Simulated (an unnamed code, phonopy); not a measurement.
# Te2As (hypothetical): energy less the reference against volume, fitted and tested on a withheld row

System: Te2As (hypothetical), 1 As and 2 Te in the cell, space group Fm-3m. From the study “Te2As (hypothetical, Fm-3m): phonons against volume”.

Method: DFT PBE, scalar-relativistic, plane waves, PAW (unnamed code). Settings shared by all rows: cutoff 420 eV. Imaginary modes appear at V/V0 = 0.97, 0.985, 1, 1.015, 1.03 and 1.05, so too few stable volumes remain for a free-energy fit. The q-mesh is coarse, so only a few wavevectors were solved. In a metal soft modes also hang on the k-mesh and the smearing, which were not converged here.

The table, with one value held back:

```tsv
volume (Å³/atom)	energy less the reference (meV/atom)
28.969	4.38
29.417	1.08
29.865	0.00
30.313	0.98
30.761	3.88
31.358	?
```

Q: Choose a law, fit it, and give the withheld energy less the reference (volume = 31.358 Å³/atom).

**Law.** Energy against volume follows the Birch–Murnaghan form, which is a polynomial in the Eulerian strain: second order (which fixes B′ at 4), a parabola in t = (V/30.313)^(−2/3) − 1. In symbols, E = c0 + c1 t + c2 t², with energy less the reference in meV/atom.

**Fit.** Least squares on 5 rows gives c0 = 0.98241, c1 = -199.294 and c2 = 10099.6.

```tsv
volume (Å³/atom)	t	computed	fit	computed − fit
28.969	0.030695	4.38	4.381	-0.001
29.417	0.020204	1.08	1.079	0.001
29.865	0.0099757	0.00	-0.001	0.001
30.313	0	0.98	0.982	-0.002
30.761	-0.009733	3.88	3.879	0.001
```

The slope vanishes at t = 0.009866, so the minimum lies at V = 30.313 × (1 + t)^(−3/2) = 29.87 Å³/atom. There B = V d²E/dV² = (4/9)(1 + t)² (d²E/dt²) / V = 49.1 GPa.

**Prediction.** At volume = 31.358 Å³/atom, t = -0.022342, so the law predicts 10.476 meV/atom. The computed value is 10.47 meV/atom, within one unit of its last digit of the prediction. The row lies beyond the fitted rows, so this is an extrapolation. The miss is of the size of the rounding of the printed values.

Measured cost of this study's runs, whether or not they are used above (unnamed code, PBE, Te2As, 3 atoms, cutoff 420 eV), all on 4 threads of AMD EPYC 9R14 (Zen 4), shared host:

| run | k-mesh | q-mesh | runs | wall time |
| --- | --- | --- | --- | --- |
| SCF | 6×6×6 | – | 1 | 0.52 s |
| cell relaxation | 6×6×6 | – | 1 | 3.4 s |
| cell relaxation | 10×10×10 | – | 2 | 2.3 to 4.3 s each |
| DFPT phonons | 10×10×10 | 2×2×2 | 6 | 59 to 63 s each |
| SCF | 10×10×10 | – | 5 | 1 to 1.1 s each |

[Logs are printed without paths, hosts, clocks, repeated set-up lines and the standing remarks that a program may print on its own settings, such as how far it seeks lower states.]

[Hosts, paths, dates, database ids (printed as entryN), source tags and the programs' standing remarks are cut or masked in the printed files.]

[A step with changed settings may run another functional than the one named; its input shows which.]
